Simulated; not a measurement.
# Stack of honeycomb GaP under silicene, unshifted in a perpendicular field

Aim: how the stack of honeycomb GaP under silicene, unshifted screens a field along its normal, and what the field does to its bands. A positive field points along +c.

Method: plane-wave DFT, PBE-D3(BJ), built-in PAW, in the first sound run; inputs show where later runs differ.

## (1) Starting point

The cell holds 4 atoms: 1 P, 1 Ga and 2 Si. Cell: a = 3.885 Å, b = 3.885 Å, c = 38.750 Å, α = 90.0°, β = 90.0°, γ = 120.0°. Regions: layer 1: honeycomb GaP, 2 atoms (1 P and 1 Ga); layer 2: silicene, 2 atoms (2 Si). Vacuum lies along c.

## (2) Relaxation

The starting cell is a guess, so the in-plane lattice and the atoms are relaxed first, with the slab cut off from its images along the normal.

input.yaml reads:

```yaml
crystal:
  lattice:
    - [3.885, 0.0, 0.0]
    - [-1.9425, 3.3645086937, 0.0]
    - [0.0, 0.0, 38.75]
  atoms:
    - { symbol: P, position: [0.6666666667, 0.3333333333, 0.4503225806] }
    - { symbol: Ga, position: [0.3333333333, 0.6666666667, 0.4606451613] }
    - { symbol: Si, position: [0.6666666667, 0.3333333333, 0.5380645161] }
    - { symbol: Si, position: [0.3333333333, 0.6666666667, 0.5496774194] }
  periodic: [true, true, false]
kpoints:
  mp_grid: { grid: [12, 12, 1] }
hamiltonian:
  xc: pbe
  dispersion: d3bj
scf:
  occupations: { method: fermi_dirac, width: 0.05 }
  convergence: { dr2_threshold: 1.0e-09 }
relax:
  f_tol: 0.004
  max_steps: 90
  cell: {}
output:
  write_potential: true
  write_density: true
  volumetric_format: npy
```

Run with:

```
$ dft run input.yaml --threads 2 --pin off --max-ram 3072MiB --backend cpu --events-out ev --progress --plain --runs-dir out
```

Numbers of over 12 decimals in the logs are rounded to 6 here.

Output:

```text
Warning: relax.cell: scf.convergence.dr2_threshold = 1e-9 eV is looser than the 2.08526111274e-10 eV advised for a relaxation that steers and ends on the stress (1e-10 eV for each atom of the cell: 4, times the square of relax.cell.stress_2d_tol = 0.05 N/m over 13.9 Å (the atoms' height at the walk's start and 5 Å past either face), 3.610e-2 GPa, over a crystal's default 0.05). What an SCF threshold leaves in a stress goes as its square root, and in the free energy as the threshold itself, and one threshold admits the most on a small cell: [figures from the program's tests cut] Set scf.convergence.dr2_threshold to 2.08526111274e-10 eV or tighter. [rest of the remark cut]
Engine: dft, x86_64-unknown-linux-gnu
Pseudopotentials: kind: paw
Pseudopotential: P, paw, valence charge 5, recommended cutoff 420 eV (normal), P.paw
Pseudopotential: Ga, paw, valence charge 13, recommended cutoff 420 eV (normal), Ga.paw
Pseudopotential: Si, paw, valence charge 4, recommended cutoff 420 eV (normal), Si.paw
Functional definition: PBE
  parameter kappa = 0.804
  parameter beta = 0.066725
  exchange = pbe_x(kappa = kappa, mu = beta*pi^2/3)
  correlation = pbe_c(beta = beta)
Crystal: 4 atoms, lattice volume = 506.506 Å³
Basis set: ecut = 420 eV, 9981 PW (Γ), exchange–correlation on 54×54×540 points (8 copies of the dense FFT grid, shifted against one another)
Bands: 17, of which v1, the nominal top of the filled ones, is band 13 counted from 1 (12 counted from 0)
Symmetry: 6 space group operations
Space group: P3m1 (ITA 156), of the structure as read, at distance tolerance 8.0e-5 Å
k-points: 19 of 144 (time reversal used)
Non-local potential: P, projectors of the file, l = 0: 2, l = 1: 2, l = 2: 2
Non-local potential: Ga, projectors of the file, l = 0: 2, l = 1: 2, l = 2: 3, l = 3: 1
Non-local potential: Si, projectors of the file, l = 0: 2, l = 1: 2, l = 2: 2
PAW form: soft (Blöchl's): semilocal exchange-correlation on the pseudo side does not see the compensation charge
PAW one-centre angular grid: P, 110 points (default); XC on 64 Gauss nodes
PAW one-centre angular grid: Ga, 590 points (default); XC on 64 Gauss nodes
PAW one-centre angular grid: Si, 110 points (default); XC on 64 Gauss nodes
Initial density: superposition of atomic densities (neutral atoms: chi_scale 0, normalization atom), corrected by the library's trained network
Initial wavefunctions: pseudopotential atomic-orbital guess
Functional: x = pbe(κ = 0.804, μ = 0.219515), c = pbe(β = 0.066725)
SCF iter   1: F=—  HF=-5810.006060 eV  |F-HF|=—  |Δ(HF+E_count)|=         —  Δρ=2.22e-3  dr2=1.41e-1  ethr=1.77e-3  ⟨swp⟩=15.3  Hψ=3216  notcnv=0
preconditioner: auto → Resta (q_TF=auto, 1.663 Å⁻¹)  ε∞=1.6  [insulator: Δε(μ)=0.737 eV  Ē_g=11.297 eV  σ=0.050 eV  W_gap=1.00  n_scr=20 (ndim 8)  ℏωp=8.4 eV  f_vac=0.782  D(μ)=0.00/eV (n_scr^D=0)  ε∞_Penn≈1.6  vacuum switching on, ρ_ref=9.3e-3 e/Å³]
SCF iter   2: F=—  HF=-5810.052449 eV  |F-HF|=—  |Δ(HF+E_count)|=   4.64e-2  Δρ=2.54e-3  dr2=6.51e-1  ethr=5.43e-4  ⟨swp⟩=4.3  Hψ=758  notcnv=0  recentre
SCF iter   3: F=—  HF=-5809.992455 eV  |F-HF|=—  |Δ(HF+E_count)|=   6.00e-2  Δρ=1.14e-3  dr2=2.48e-2  ethr=5.43e-4  ⟨swp⟩=3.7  Hψ=660  notcnv=0
SCF iter   4: F=—  HF=-5809.990055 eV  |F-HF|=—  |Δ(HF+E_count)|=   2.40e-3  Δρ=3.42e-4  dr2=6.79e-4  ethr=9.53e-5  ⟨swp⟩=2.1  Hψ=572  notcnv=0
SCF iter   5: F=—  HF=-5809.990246 eV  |F-HF|=—  |Δ(HF+E_count)|=   1.91e-4  Δρ=1.53e-4  dr2=1.22e-4  ethr=2.61e-6  ⟨swp⟩=3.8  Hψ=788  notcnv=0
SCF iter   6: F=—  HF=-5809.990317 eV  |F-HF|=—  |Δ(HF+E_count)|=   7.08e-5  Δρ=1.08e-4  dr2=9.83e-5  ethr=4.70e-7  ⟨swp⟩=2.4  Hψ=634  notcnv=0
SCF iter   7: F=—  HF=-5809.990291 eV  |F-HF|=—  |Δ(HF+E_count)|=   2.60e-5  Δρ=3.03e-5  dr2=7.61e-6  ethr=3.78e-7  ⟨swp⟩=2.3  Hψ=625  notcnv=0
SCF iter   8: F=—  HF=-5809.990289 eV  |F-HF|=—  |Δ(HF+E_count)|=   1.84e-6  Δρ=7.34e-6  dr2=2.91e-7  ethr=2.93e-8  ⟨swp⟩=2.9  Hψ=684  notcnv=0
SCF iter   9: F=—  HF=-5809.990295 eV  |F-HF|=—  |Δ(HF+E_count)|=   6.48e-6  Δρ=2.20e-6  dr2=2.91e-8  ethr=1.12e-9  ⟨swp⟩=3.1  Hψ=643  notcnv=0
SCF iter  10: F=—  HF=-5809.990295 eV  |F-HF|=—  |Δ(HF+E_count)|=   1.75e-8  Δρ=5.48e-7  dr2=2.08e-9  ethr=1.12e-10  ⟨swp⟩=2.6  Hψ=648  notcnv=0
SCF iter  11: F=-5809.990295 eV  HF=-5809.990295 eV  |F-HF|=8.40e-10  |Δ(HF+E_count)|=   3.50e-9  Δρ=1.15e-7  dr2=7.75e-11  ethr=3.85e-12  ⟨swp⟩=11.6  Hψ=2722  notcnv=0
SCF 1 converged in 11 iterations: F = -5809.990295 eV  dr2 = 7.75e-11
  greatest PAW one-centre occupation: 0.995 electrons in one spin orbital (limit 2), on the Ga atom at site 1 (counted from 0), in its partial waves of l = 2
relax step   1: F+E_penalty+E_count = -5809.99029531 eV  Δ(F+E_penalty+E_count) = +0.000e0 eV  max|allowed force component| = 4.301e-1 eV/Å  Δτ_max = 0.0000 Å  P = -0.754 N/m  Ω = 506.506 Å³  fix = [c, alpha, beta]  reactions: c -0.000 N/m  (11 SCF iters, accepted)
Crystal: 4 atoms, lattice volume = 500.744 Å³
Basis set: ecut = 420 eV, 9849 PW (Γ), exchange–correlation on 54×54×540 points (8 copies of the dense FFT grid, shifted against one another)
Initial density: handed on by an earlier stage of this run
Initial wavefunctions: those handed on with the density
iter 1 solved again at ethr=5.57e-4 eV; its pass at ethr=3.10e-3 eV (dr2=1.45e-1 eV) is discarded
SCF iter   1: F=—  HF=-5810.121948 eV  |F-HF|=—  |Δ(HF+E_count)|=         —  Δρ=5.08e-3  dr2=1.47e-1  ethr=5.57e-4  ⟨swp⟩=2.0  Hψ=3529  notcnv=0
preconditioner: auto → Resta (q_TF=auto, 1.666 Å⁻¹)  ε∞=1.5  [insulator: Δε(μ)=0.743 eV  Ē_g=11.494 eV  σ=0.050 eV  W_gap=1.00  n_scr=20 (ndim 8)  ℏωp=8.5 eV  f_vac=0.789  D(μ)=0.00/eV (n_scr^D=0)  ε∞_Penn≈1.5  vacuum switching on, ρ_ref=9.6e-3 e/Å³]
SCF iter   2: F=—  HF=-5810.112791 eV  |F-HF|=—  |Δ(HF+E_count)|=   9.16e-3  Δρ=2.52e-3  dr2=8.31e-2  ethr=5.57e-4  ⟨swp⟩=4.9  Hψ=837  notcnv=0
SCF iter   3: F=—  HF=-5810.110486 eV  |F-HF|=—  |Δ(HF+E_count)|=   2.30e-3  Δρ=1.85e-3  dr2=8.90e-2  ethr=3.19e-4  ⟨swp⟩=4.1  Hψ=625  notcnv=0
SCF iter   4: F=—  HF=-5810.105221 eV  |F-HF|=—  |Δ(HF+E_count)|=   5.26e-3  Δρ=1.13e-3  dr2=6.14e-3  ethr=3.19e-4  ⟨swp⟩=3.1  Hψ=532  notcnv=0
SCF iter   5: F=—  HF=-5810.105462 eV  |F-HF|=—  |Δ(HF+E_count)|=   2.40e-4  Δρ=5.87e-4  dr2=1.75e-3  ethr=2.36e-5  ⟨swp⟩=2.1  Hψ=468  notcnv=0
SCF iter   6: F=—  HF=-5810.105707 eV  |F-HF|=—  |Δ(HF+E_count)|=   2.46e-4  Δρ=1.28e-4  dr2=5.29e-5  ethr=6.75e-6  ⟨swp⟩=2.7  Hψ=585  notcnv=0
SCF iter   7: F=—  HF=-5810.105789 eV  |F-HF|=—  |Δ(HF+E_count)|=   8.18e-5  Δρ=4.20e-5  dr2=1.21e-5  ethr=2.04e-7  ⟨swp⟩=2.8  Hψ=724  notcnv=0
[...]
SCF iter   6: F=—  HF=-5810.265157 eV  |F-HF|=—  |Δ(HF+E_count)|=   1.02e-4  Δρ=7.75e-5  dr2=3.53e-5  ethr=4.01e-6  ⟨swp⟩=2.6  Hψ=599  notcnv=0
SCF iter   7: F=—  HF=-5810.265186 eV  |F-HF|=—  |Δ(HF+E_count)|=   2.92e-5  Δρ=1.23e-5  dr2=3.47e-6  ethr=1.36e-7  ⟨swp⟩=2.8  Hψ=668  notcnv=0
SCF iter   8: F=—  HF=-5810.265187 eV  |F-HF|=—  |Δ(HF+E_count)|=   8.03e-7  Δρ=2.99e-6  dr2=4.32e-8  ethr=1.33e-8  ⟨swp⟩=2.4  Hψ=528  notcnv=0
SCF iter   9: F=—  HF=-5810.265190 eV  |F-HF|=—  |Δ(HF+E_count)|=   2.93e-6  Δρ=7.07e-7  dr2=5.05e-9  ethr=1.66e-10  ⟨swp⟩=3.2  Hψ=730  notcnv=0
SCF iter  10: F=-5810.265190 eV  HF=-5810.265190 eV  |F-HF|=1.12e-10  |Δ(HF+E_count)|=   1.24e-9  Δρ=1.51e-7  dr2=1.97e-10  ethr=3.85e-12  ⟨swp⟩=12.2  Hψ=2736  notcnv=0
SCF 3 converged in 10 iterations: F = -5810.265190 eV  dr2 = 1.97e-10
relax step   3: F+E_penalty+E_count = -5810.26518964 eV  Δ(F+E_penalty+E_count) = -1.594e-1 eV  max|allowed force component| = 6.015e-1 eV/Å  Δτ_max = 0.1948 Å  P = +0.394 N/m  Ω = 490.960 Å³  energy of the carried Pulay correction = +5.021e-4 eV  fix = [c, alpha, beta]  reactions: c +0.000 N/m  (10 SCF iters, accepted)
[...]
relax step   4: F+E_penalty+E_count = -5810.35650079 eV  Δ(F+E_penalty+E_count) = -9.131e-2 eV  max|allowed force component| = 2.587e-1 eV/Å  Δτ_max = 0.1938 Å  P = -0.248 N/m  Ω = 487.320 Å³  energy of the carried Pulay correction = +6.220e-4 eV  fix = [c, alpha, beta]  reactions: c -0.000 N/m  (10 SCF iters, accepted)
[...]
relax step   5: F+E_penalty+E_count = -5810.34335778 eV  Δ(F+E_penalty+E_count) = +1.314e-2 eV  max|allowed force component| = 3.035e-1 eV/Å  Δτ_max = 0.0626 Å  P = -0.250 N/m  Ω = 492.720 Å³  energy of the carried Pulay correction = +4.445e-4 eV  fix = [c, alpha, beta]  (11 SCF iters, rejected (line search))
[...]
relax step   6: F+E_penalty+E_count = -5810.36188165 eV  Δ(F+E_penalty+E_count) = -5.381e-3 eV  max|allowed force component| = 3.054e-2 eV/Å  Δτ_max = 0.0308 Å  P = -0.112 N/m  Ω = 488.450 Å³  energy of the carried Pulay correction = +5.847e-4 eV  fix = [c, alpha, beta]  reactions: c -0.000 N/m  (11 SCF iters, accepted)
[...]
relax step   7: F+E_penalty+E_count = -5810.36198534 eV  Δ(F+E_penalty+E_count) = -1.037e-4 eV  max|allowed force component| = 1.322e-2 eV/Å  Δτ_max = 0.0076 Å  P = -0.006 N/m  Ω = 488.060 Å³  energy of the carried Pulay correction = +5.975e-4 eV  fix = [c, alpha, beta]  reactions: c -0.000 N/m  (8 SCF iters, accepted)
[...]
relax step   8: F+E_penalty+E_count = -5810.36202480 eV  Δ(F+E_penalty+E_count) = -3.946e-5 eV  max|allowed force component| = 4.091e-3 eV/Å  Δτ_max = 0.0032 Å  P = -0.006 N/m  Ω = 488.013 Å³  energy of the carried Pulay correction = +5.991e-4 eV  fix = [c, alpha, beta]  reactions: c -0.000 N/m  (9 SCF iters, accepted)
[...]
relax step   9: F+E_penalty+E_count = -5810.36203065 eV  Δ(F+E_penalty+E_count) = -5.850e-6 eV  max|allowed force component| = 2.298e-3 eV/Å  Δτ_max = 0.0009 Å  P = +0.003 N/m  Ω = 487.905 Å³  energy of the carried Pulay correction = +6.026e-4 eV  fix = [c, alpha, beta]  reactions: c +0.000 N/m  (6 SCF iters, accepted)
Initial wavefunctions: pseudopotential atomic-orbital guess (no wavefunctions were taken with the density)
iter 1 solved again at ethr=1.35e-6 eV; its pass at ethr=3.10e-3 eV (dr2=3.52e-4 eV) is discarded
SCF iter   1: F=—  HF=-5810.361536 eV  |F-HF|=—  |Δ(HF+E_count)|=         —  Δρ=1.42e-5  dr2=2.61e-7  ethr=1.35e-6  ⟨swp⟩=4.6  Hψ=4467  notcnv=0
eigensolver tolerance schedule: the retry pair's looser diagonalisation over-reported the residual by 1346.93 of it (diagonalisation noise at 1.43 of the residual, at the tolerance the schedule requests for it); recorded, not acted on — ethr = c·dr2/N_el stays at c = 1.0e-1
SCF iter   2: F=—  HF=-5810.361521 eV  |F-HF|=—  |Δ(HF+E_count)|=   1.42e-5  Δρ=1.10e-5  dr2=3.13e-7  ethr=1.00e-9  ⟨swp⟩=3.9  Hψ=977  notcnv=0
SCF iter   3: F=—  HF=-5810.361522 eV  |F-HF|=—  |Δ(HF+E_count)|=   3.34e-7  Δρ=5.23e-6  dr2=2.47e-6  ethr=1.00e-9  ⟨swp⟩=2.1  Hψ=572  notcnv=0  recentre
SCF iter   4: F=—  HF=-5810.361522 eV  |F-HF|=—  |Δ(HF+E_count)|=   1.51e-7  Δρ=3.09e-6  dr2=6.04e-7  ethr=1.00e-9  ⟨swp⟩=3.7  Hψ=648  notcnv=0
SCF iter   5: F=-5810.361522 eV  HF=-5810.361522 eV  |F-HF|=1.15e-10  |Δ(HF+E_count)|=   4.12e-8  Δρ=5.02e-7  dr2=9.05e-10  ethr=3.85e-12  ⟨swp⟩=16.3  Hψ=3718  notcnv=0
SCF 10 converged in 5 iterations: F = -5810.361522 eV  dr2 = 9.05e-10
relax step  10: F+E_penalty+E_count = -5810.36152151 eV  Δ(F+E_penalty+E_count) = +5.091e-4 eV  max|allowed force component| = 2.301e-3 eV/Å  Δτ_max = 0.0000 Å  P = -0.001 N/m  Ω = 487.905 Å³  fix = [c, alpha, beta]  reactions: c -0.000 N/m  stress off target by 1.22e-3 N/m on what of the cell is left free  SCF on the basis re-selected at this cell (its energy is not comparable with the rows above)  (5 SCF iters)
basis re-selected at this cell: Δ(F+E_penalty+E_count) = +5.091e-4 eV, ΔP = -0.005 N/m vs the last step (what re-selecting the basis moved, of the pressure what is left beyond the Pulay correction that the steps carried, after the strain that the cell walked since its last selection, with what the two solves' SCF thresholds leave and, on support functions, any second-order correction that the steps lacked; it is no m [...]
SCF converged after 5 iterations
Free energy (F): -5810.361522 eV
Harris-Foulkes:  -5810.361522 eV  (|F-HF|=1.15e-10)
Internal energy: -5810.360943 eV  (E = F + TS)
E sigma→0 (E₀):  -5810.361232 eV
Entropy (-TS):   -0.000579 eV (-0.145 meV/atom)
Fermi energy:    -4.876515 eV
--- Per-component energies (eV) ---
  E_band       = -361.290757
  E_kinetic    = 264.210859
  E_local      = -41924.727481  (includes V_loc(G=0)·N_el)
  E_nonlocal   = 511.017093
  E_hartree    = 20711.324810
  E_xc         = -239.599551
  E_vxc        = -210.329789  (∫ρ·V_xc dr)
  E_paw        = -3583.741996  (= ΣΔE_a)
  E_vpaw       = -424.110698  (= ΣTr[D̂ρ^β])
  E_aug_tail   = -0.000099  (compensation charges beyond the density's cutoff)
  E_ewald      = 18452.071797
  E_disp       = -0.916374  (pairwise vdW)
  E_smearing   = -0.000579  (= −TS)
  E_closure    = -0.000000  (closes the sum)
  Σ components = -5810.361522   (vs F -5810.361522, Δ=0.00e0)
--- Forces (eV/Å), atoms counted from 1 ---
  atom   1  P     -0.00000000     0.00000000    -0.00127644
  atom   2  Ga     0.00000000    -0.00000000     0.00025138
  atom   3  Si     0.00000000     0.00000000     0.00230177
  atom   4  Si     0.00000000    -0.00000000    -0.00127201
  max |Σ_I F_I| component: 4.71e-6 eV/Å
--- 2D stress c σ (N/m, compression-positive) ---
       -0.001224      -0.000000      -0.000000
       -0.000000      -0.001224      -0.000000
       -0.000000      -0.000000      -0.000000
  P = ½ c Tr σ = -0.0012 N/m
--- Band table (eV; the first three rows and the last of 19) ---
  k-point 0: bands = [... 9 lower, -6.3679, -6.1931, -5.0349, -5.0349, -4.7541, -2.4684, -1.9152, -1.9152]
  k-point 1: bands = [... 9 lower, -6.5343, -6.1299, -5.6866, -5.1771, -4.0242, -2.3076, -1.9993, -1.5874]
  k-point 2: bands = [... 9 lower, -6.9171, -6.9125, -5.9663, -5.5060, -3.6141, -2.2363, -1.8917, -1.2972]
  k-point 18: bands = [... 9 lower, -10.0398, -8.3266, -7.5871, -6.2469, -3.1418, -2.3871, -1.9512, 0.7430]
  the weakly bound empty levels are not read free of the cell's end (no_gap_told)
--- Relaxed structure (9 steps of the walk, 8 accepted, 1 SCFs on fresh bases) ---
  F+E_penalty+E_count = -5810.36152151 eV   max|allowed force component| = 2.301e-3 eV/Å   (the final SCF, on the basis selected at the relaxed cell)
  cell:  # Å, volume = 487.9049 Å³
    - [3.812997, 0, 0]
    - [-1.906498, 3.302152, 0]
    - [0, 0, 38.75]
  atoms:
    - { symbol: P, position: [0.666667, 0.333333, 0.454313] }
    - { symbol: Ga, position: [0.333333, 0.666667, 0.474360] }
    - { symbol: Si, position: [0.666667, 0.333333, 0.523665] }
    - { symbol: Si, position: [0.333333, 0.666667, 0.546372] }
```

The job ended after 60 s (2 threads of AMD EPYC 9R14 (Zen 4), shared host; peak memory 0.74 GiB).

Relaxation path:

```csv
step,energy less that of the first step (eV),largest force component (eV/Å),volume (Å³)
1,0.0000,0.4301,506.51
2,-0.1155,0.4951,500.74
3,-0.2749,0.6015,490.96
4,-0.3662,0.2587,487.32
5,-0.3531,0.3035,492.72
6,-0.3716,0.0305,488.45
7,-0.3717,0.0132,488.06
8,-0.3717,0.0041,488.01
9,-0.3717,0.0023,487.90
10*,-0.3712,0.0023,487.90
```

Relaxation steps marked * repeat the geometry before them on a plane-wave basis chosen anew for their cell, so energy and pressure can jump there. Relaxation step 5 was tried and not accepted.

The run keeps the 6 symmetry operations that it works with, so distortions that break them were not tested.

```csv
cell as run,before,after,change
a (Å),3.885,3.813,-1.9 %
b (Å),3.885,3.813,-1.9 %
```

The atoms that moved most (Å, along periodic axes as changes of fractional coordinates times the final cell, across vacuum about the mean position):

```csv
atom,dx,dy,dz,length
Si3,0.000,0.000,-0.558,0.558
Ga2,0.000,0.000,0.531,0.531
P1,0.000,0.000,0.155,0.155
Si4,0.000,0.000,-0.128,0.128
```

Final coordinates:

```xyz
4
Lattice="3.8130 0.0000 0.0000 -1.9065 3.3022 0.0000 0.0000 0.0000 38.7500" Properties=species:S:1:pos:R:3
P     1.9065    1.1007   17.6046
Ga    0.0000    2.2014   18.3815
Si    1.9065    1.1007   20.2920
Si    0.0000    2.2014   21.1719
```

This step gave:

```
energy at zero smearing : -5810.3612 eV
```

The lattice constant a goes from 3.885 to 3.813 Å.

(Part 1 of 4 ends here.)

[Logs are printed without paths, hosts, clocks, repeated set-up lines and the standing remarks that a program may print on its own settings, such as how far it seeks lower states.]

[Hosts, paths, dates, database ids (printed as entryN), source tags and the programs' standing remarks are cut or masked in the printed files.]

[Maps of the electrostatic potential energy from the program leave out the sawtooth potential of an applied field or a dipole correction, so their vacuum need not be flat; planar profiles and work functions include it.]
